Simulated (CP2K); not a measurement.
# Core excitations of tetrahydrofuran, part 2 of 2

Aim: the absorption lines of gas-phase tetrahydrofuran (C K edge), atom by atom, and how they depend on functional, basis and the core-level correction.

CP2K 2026.2; core excitations of tetrahydrofuran by linear-response TDDFT with core-valence separation.

So far. Step 2 (Geometry): The optimisation converged. Bond lengths (Å): C1–C2 1.536, C1–C5 1.530, C2–C3 1.529, C3–O4 1.447, O4–C5 1.448, C–H 1.097 to 1.105. Step 4 (GW2X correction, C K edge): Against PBEh(45%) in aug-cc-pVDZ, the leading lines move by +6.05 eV (C1, to 289.87) and +6.20 eV (C3, to 291.14).

## (5) Another functional, C K edge

Level of this step: core excitations by linear-response TDDFT with core-valence separation, all-electron GAPW, PBEh(60%) (CP2K).

Changed: functional from PBEh(45%) to PBEh(60%).

Input file run.inp:

```
&GLOBAL
  PROJECT mol
  RUN_TYPE ENERGY
  PRINT_LEVEL LOW
  PREFERRED_DIAG_LIBRARY SCALAPACK
&END GLOBAL
&FORCE_EVAL
  &DFT
    BASIS_SET_FILE_NAME EMSL_BASIS_SETS
    POTENTIAL_FILE_NAME POTENTIAL
    AUTO_BASIS RI_XAS MEDIUM
    CHARGE 0
    &MGRID
      CUTOFF 300
      REL_CUTOFF 50
      NGRIDS 5
    &END MGRID
    &QS
      METHOD GAPW
    &END QS
    &POISSON
      PERIODIC NONE
      PSOLVER WAVELET
    &END POISSON
    &SCF
      SCF_GUESS ATOMIC
      EPS_SCF 1.0E-07
      MAX_SCF 60
    &END SCF
    &XC
      &XC_FUNCTIONAL
        &HYB_GGA_XC_PBEH
          _BETA 0.60
        &END HYB_GGA_XC_PBEH
      &END XC_FUNCTIONAL
      &HF
        FRACTION 0.6
        &MEMORY
          MAX_MEMORY 6000
        &END MEMORY
      &END HF
    &END XC
    &XAS_TDP
      &DONOR_STATES
        DEFINE_EXCITED BY_INDEX
        ATOM_LIST 1 3
        STATE_TYPES 1s 1s
        N_SEARCH 5
        LOCALIZE
      &END DONOR_STATES
      TAMM_DANCOFF T
      N_EXCITED 30
      GRID C 150 200
      &KERNEL
        RI_REGION 3
        &XC_FUNCTIONAL
          &HYB_GGA_XC_PBEH
            _BETA 0.60
          &END HYB_GGA_XC_PBEH
        &END XC_FUNCTIONAL
        &EXACT_EXCHANGE
          FRACTION 0.6
        &END EXACT_EXCHANGE
      &END KERNEL
    &END XAS_TDP
    &LOCALIZE
    &END LOCALIZE
  &END DFT
  &SUBSYS
    &CELL
      ABC 12 12 12
      PERIODIC NONE
    &END CELL
    &TOPOLOGY
      &CENTER_COORDINATES
      &END CENTER_COORDINATES
    &END TOPOLOGY
    &COORD
      C    -0.251038    1.015697   -0.250167
      C     0.927761    0.321049    0.448471
      C     0.752709   -1.124639   -0.018115
      O    -0.671919   -1.330984   -0.164255
      C    -1.345880   -0.049031   -0.152080
      H    -0.539623    1.963926    0.220261
      H    -0.004594    1.217012   -1.302817
      H     1.904782    0.739734    0.175907
      H     0.818502    0.386260    1.540819
      H     1.135662   -1.868090    0.695729
      H     1.245895   -1.292642   -0.992899
      H    -1.915264    0.045971    0.789620
      H    -2.056993   -0.024262   -0.990475
    &END COORD
    &KIND C
      BASIS_SET aug-cc-pVDZ
      POTENTIAL ALL
    &END KIND
    &KIND O
      BASIS_SET aug-cc-pVDZ
      POTENTIAL ALL
    &END KIND
    &KIND H
      BASIS_SET aug-cc-pVDZ
      POTENTIAL ALL
    &END KIND
  &END SUBSYS
&END FORCE_EVAL
```

Run with:

```console
> OMP_NUM_THREADS=4 cp2k.psmp -i run.inp -o run.out
```

Numbers of over 12 decimals in the logs are rounded to 6 here.

Output:

```text
 [... SCF ...]
 Total energy:                                              -232.259050
 [...]
  # Start of calculations for donor state of type 1s for atom   1 of kind C
    The following localized MO(s) have been associated with the donor state(s)
    based on the overlap with the components of a minimal STO basis:
                                             Spin   MO index     overlap(sum)
                                                1          4          0.99222
[...]
Mulliken population analysis retricted to the associated MO(s) yields:
                                                  Spin  MO index     charge
                                                     1         2      0.994
    Calculations done:
    First singlet XAS excitation energy (eV):                289.384918
  !===========================================================================!
  !     End of TDDFPT driven X-rays absorption spectroscopy calculations      !
  !===========================================================================!
 ENERGY| Total FORCE_EVAL ( QS ) energy [hartree]           -232.259050
```

Elapsed: 76 s, on 4 threads of Intel Xeon Platinum 8223CL at 3.00GHz (Skylake/Cascade Lake), shared host; peak memory 2 GiB.

Against PBEh(45%) in aug-cc-pVDZ, the leading lines move by +4.74 eV (C1, to 288.56) and +4.44 eV (C3, to 289.38); the strength of C1's goes from 0.0091 to 0.0154. The next line of C1 over the strength cut lies 0.35 eV higher, against 0.47.

## (6) GW2X on another functional, C K edge

Changed: functional from PBEh(45%) to PBEh(60%) and GW2X switched on. The orbitals of the earlier run with this functional and basis are copied in, so most of the SCF is skipped.

Input file run.inp:

```
&GLOBAL
  PROJECT mol
  RUN_TYPE ENERGY
  PRINT_LEVEL LOW
  PREFERRED_DIAG_LIBRARY SCALAPACK
&END GLOBAL
&FORCE_EVAL
  &DFT
    BASIS_SET_FILE_NAME EMSL_BASIS_SETS
    POTENTIAL_FILE_NAME POTENTIAL
    AUTO_BASIS RI_XAS MEDIUM
    CHARGE 0
    &MGRID
      CUTOFF 300
      REL_CUTOFF 50
      NGRIDS 5
    &END MGRID
    &QS
      METHOD GAPW
    &END QS
    &POISSON
      PERIODIC NONE
      PSOLVER WAVELET
    &END POISSON
    &SCF
      SCF_GUESS RESTART
      EPS_SCF 1.0E-07
      MAX_SCF 60
    &END SCF
    &XC
      &XC_FUNCTIONAL
        &HYB_GGA_XC_PBEH
          _BETA 0.60
        &END HYB_GGA_XC_PBEH
      &END XC_FUNCTIONAL
      &HF
        FRACTION 0.6
        &MEMORY
          MAX_MEMORY 6000
        &END MEMORY
      &END HF
    &END XC
    &XAS_TDP
      &DONOR_STATES
        DEFINE_EXCITED BY_INDEX
        ATOM_LIST 1 3
        STATE_TYPES 1s 1s
        N_SEARCH 5
        LOCALIZE
      &END DONOR_STATES
      TAMM_DANCOFF T
      N_EXCITED 30
      GRID C 150 200
      &KERNEL
        RI_REGION 3
        &XC_FUNCTIONAL
          &HYB_GGA_XC_PBEH
            _BETA 0.60
          &END HYB_GGA_XC_PBEH
        &END XC_FUNCTIONAL
        &EXACT_EXCHANGE
          FRACTION 0.6
        &END EXACT_EXCHANGE
      &END KERNEL
      &GW2X
      &END GW2X
    &END XAS_TDP
    &LOCALIZE
    &END LOCALIZE
  &END DFT
  &SUBSYS
    &CELL
      ABC 12 12 12
      PERIODIC NONE
    &END CELL
    &TOPOLOGY
      &CENTER_COORDINATES
      &END CENTER_COORDINATES
    &END TOPOLOGY
    &COORD
      C    -0.251038    1.015697   -0.250167
      C     0.927761    0.321049    0.448471
      C     0.752709   -1.124639   -0.018115
      O    -0.671919   -1.330984   -0.164255
      C    -1.345880   -0.049031   -0.152080
      H    -0.539623    1.963926    0.220261
      H    -0.004594    1.217012   -1.302817
      H     1.904782    0.739734    0.175907
      H     0.818502    0.386260    1.540819
      H     1.135662   -1.868090    0.695729
      H     1.245895   -1.292642   -0.992899
      H    -1.915264    0.045971    0.789620
      H    -2.056993   -0.024262   -0.990475
    &END COORD
    &KIND C
      BASIS_SET aug-cc-pVDZ
      POTENTIAL ALL
    &END KIND
    &KIND O
      BASIS_SET aug-cc-pVDZ
      POTENTIAL ALL
    &END KIND
    &KIND H
      BASIS_SET aug-cc-pVDZ
      POTENTIAL ALL
    &END KIND
  &END SUBSYS
&END FORCE_EVAL
```

Output:

```text
 [... SCF ...]
 Total energy:                                              -232.259050
 [...]
  # Start of calculations for donor state of type 1s for atom   1 of kind C
    The following localized MO(s) have been associated with the donor state(s)
    based on the overlap with the components of a minimal STO basis:
                                             Spin   MO index     overlap(sum)
                                                1          4          0.99222
[...]
3                        0.008762
      Final GW2X shift for this donor MO (eV):   0.816358
    Calculations done:
    First singlet XAS excitation energy (eV):                290.201276
    Ionization potentials for XPS (GW2X):                    293.323176
  !===========================================================================!
  !     End of TDDFPT driven X-rays absorption spectroscopy calculations      !
  !===========================================================================!
 ENERGY| Total FORCE_EVAL ( QS ) energy [hartree]           -230.997279
```

Run time: 30 s. Hardware: 4 threads; peak memory 2 GiB; 86 s of CPU time.

The closing ENERGY line (-230.997 Ha) differs from the SCF total energy (-232.259 Ha); it is printed after the GW2X step and isn't used here.

Against PBEh(45%) in aug-cc-pVDZ, the leading lines move by +5.38 eV (C1, to 289.20) and +5.26 eV (C3, to 290.20). The next line of C1 over the strength cut lies 0.35 eV higher, against 0.47.

| atom | GW2X shift (eV) | core ionisation energy (eV) | leading line (eV) | term value (eV) |
| --- | --- | --- | --- | --- |
| C1 | 0.64 | 292.08 | 289.20 | 2.88 |
| C3 | 0.82 | 293.32 | 290.20 | 3.12 |

## (7) Another basis, C K edge

Changed: basis from aug-cc-pVDZ to 6-31G*.

Input file run.inp:

```
&GLOBAL
  PROJECT mol
  RUN_TYPE ENERGY
  PRINT_LEVEL LOW
  PREFERRED_DIAG_LIBRARY SCALAPACK
&END GLOBAL
&FORCE_EVAL
  &DFT
    BASIS_SET_FILE_NAME EMSL_BASIS_SETS
    POTENTIAL_FILE_NAME POTENTIAL
    AUTO_BASIS RI_XAS MEDIUM
    CHARGE 0
    &MGRID
      CUTOFF 300
      REL_CUTOFF 50
      NGRIDS 5
    &END MGRID
    &QS
      METHOD GAPW
    &END QS
    &POISSON
      PERIODIC NONE
      PSOLVER WAVELET
    &END POISSON
    &SCF
      SCF_GUESS ATOMIC
      EPS_SCF 1.0E-07
      MAX_SCF 60
    &END SCF
    &XC
      &XC_FUNCTIONAL
        &HYB_GGA_XC_PBEH
          _BETA 0.45
        &END HYB_GGA_XC_PBEH
      &END XC_FUNCTIONAL
      &HF
        FRACTION 0.45
        &MEMORY
          MAX_MEMORY 6000
        &END MEMORY
      &END HF
    &END XC
    &XAS_TDP
      &DONOR_STATES
        DEFINE_EXCITED BY_INDEX
        ATOM_LIST 1 3
        STATE_TYPES 1s 1s
        N_SEARCH 5
        LOCALIZE
      &END DONOR_STATES
      TAMM_DANCOFF T
      N_EXCITED 30
      GRID C 150 200
      &KERNEL
        RI_REGION 3
        &XC_FUNCTIONAL
          &HYB_GGA_XC_PBEH
            _BETA 0.45
          &END HYB_GGA_XC_PBEH
        &END XC_FUNCTIONAL
        &EXACT_EXCHANGE
          FRACTION 0.45
        &END EXACT_EXCHANGE
      &END KERNEL
    &END XAS_TDP
    &LOCALIZE
    &END LOCALIZE
  &END DFT
  &SUBSYS
    &CELL
      ABC 12 12 12
      PERIODIC NONE
    &END CELL
    &TOPOLOGY
      &CENTER_COORDINATES
      &END CENTER_COORDINATES
    &END TOPOLOGY
    &COORD
      C    -0.251038    1.015697   -0.250167
      C     0.927761    0.321049    0.448471
      C     0.752709   -1.124639   -0.018115
      O    -0.671919   -1.330984   -0.164255
      C    -1.345880   -0.049031   -0.152080
      H    -0.539623    1.963926    0.220261
      H    -0.004594    1.217012   -1.302817
      H     1.904782    0.739734    0.175907
      H     0.818502    0.386260    1.540819
      H     1.135662   -1.868090    0.695729
      H     1.245895   -1.292642   -0.992899
      H    -1.915264    0.045971    0.789620
      H    -2.056993   -0.024262   -0.990475
    &END COORD
    &KIND C
      BASIS_SET 6-31G*
      POTENTIAL ALL
    &END KIND
    &KIND O
      BASIS_SET 6-31G*
      POTENTIAL ALL
    &END KIND
    &KIND H
      BASIS_SET 6-31G*
      POTENTIAL ALL
    &END KIND
  &END SUBSYS
&END FORCE_EVAL
```

Output:

```text
 [... SCF ...]
 Total energy:                                              -232.200520
 [...]
  # Start of calculations for donor state of type 1s for atom   1 of kind C
    The following localized MO(s) have been associated with the donor state(s)
    based on the overlap with the components of a minimal STO basis:
                                             Spin   MO index     overlap(sum)
                                                1          4          0.99724
[...]
Mulliken population analysis retricted to the associated MO(s) yields:
                                                  Spin  MO index     charge
                                                     1         2      0.999
    Calculations done:
    First singlet XAS excitation energy (eV):                285.608441
  !===========================================================================!
  !     End of TDDFPT driven X-rays absorption spectroscopy calculations      !
  !===========================================================================!
 ENERGY| Total FORCE_EVAL ( QS ) energy [hartree]           -232.200520
```

Elapsed: 41 s, on 4 threads; peak memory 1.2 GiB.

Against PBEh(45%) in aug-cc-pVDZ, the leading lines move by +1.42 eV (C1, to 285.24) and +0.67 eV (C3, to 285.61); the strength of C1's goes from 0.0091 to 0.0210. The next line of C1 over the strength cut lies 0.09 eV higher, against 0.47.

| atom | energy (eV) | states | strength, one atom |
| --- | --- | --- | --- |
| C1 (bonded to 2 C and 2 H), 2 alike | 285.24 | 1 | 0.0210 |
|  | 285.33 | 1 | 0.0360 |
|  | 286.34 | 1 | 0.0398 |
|  | 287.89 | 1 | 0.0079 |
| C3 (bonded to C, O and 2 H), 2 alike | 285.61 | 1 | 0.0528 |
|  | 286.64 | 1 | 0.0287 |
|  | 286.66 | 1 | 0.0369 |
|  | 288.55 | 1 | 0.0159 |

## (8) The C K edge level by level

| level | exact exchange (%) | C1 (eV) | C3 (eV) |
| --- | --- | --- | --- |
| PBEh(45%) | 45 | 283.82 | 284.94 |
| PBEh(60%) | 60 | 288.56 | 289.38 |
| PBEh(45%) + GW2X | 45 | 289.87 | 291.14 |
| PBEh(60%) + GW2X | 60 | 289.20 | 290.20 |

Leading lines.

## (9) Outcome

- C 1s ionisation energy, PBEh(45%) + GW2X: C1 291.96 and C3 293.16 eV
- C K edge, leading lines, PBEh(45%) + GW2X: C1 289.87 eV and C3 291.14 eV

In words: With GW2X the ionisation energy of C1 follows the functional less (291.96 and 292.08 eV) than the term value does (2.09 and 2.88 eV). At the C K edge the leading line of C1 moves from 283.8 eV (PBEh(45%)) to 288.6 eV (PBEh(60%)); with GW2X it lies at 289.9 eV (PBEh(45%)) and 289.2 eV (PBEh(60%)). At PBEh(45%) + GW2X the leading lines run from C1 (bonded to 2 C and 2 H) to C3 (bonded to C, O and 2 H) over 1.27 eV. Lines are vertical, at one geometry, with no vibrational structure. GW2X ionisation energies and lines can be off by 1 to 2 eV either way, and a good line position may hide errors that cancel. These values hold no scalar relativity, about 0.1 eV for C 1s. Rydberg lines, and the discretised continuum above threshold, depend on the basis and the box.

[Banner, clock and machine lines of the logs are left out without a mark of their own.]

[Logs are printed without paths, hosts, clocks, repeated set-up lines and the standing remarks that a program may print on its own settings, such as how far it seeks lower states.]

[Hosts, paths, dates, database ids (printed as entryN), source tags and the programs' standing remarks are cut or masked in the printed files.]
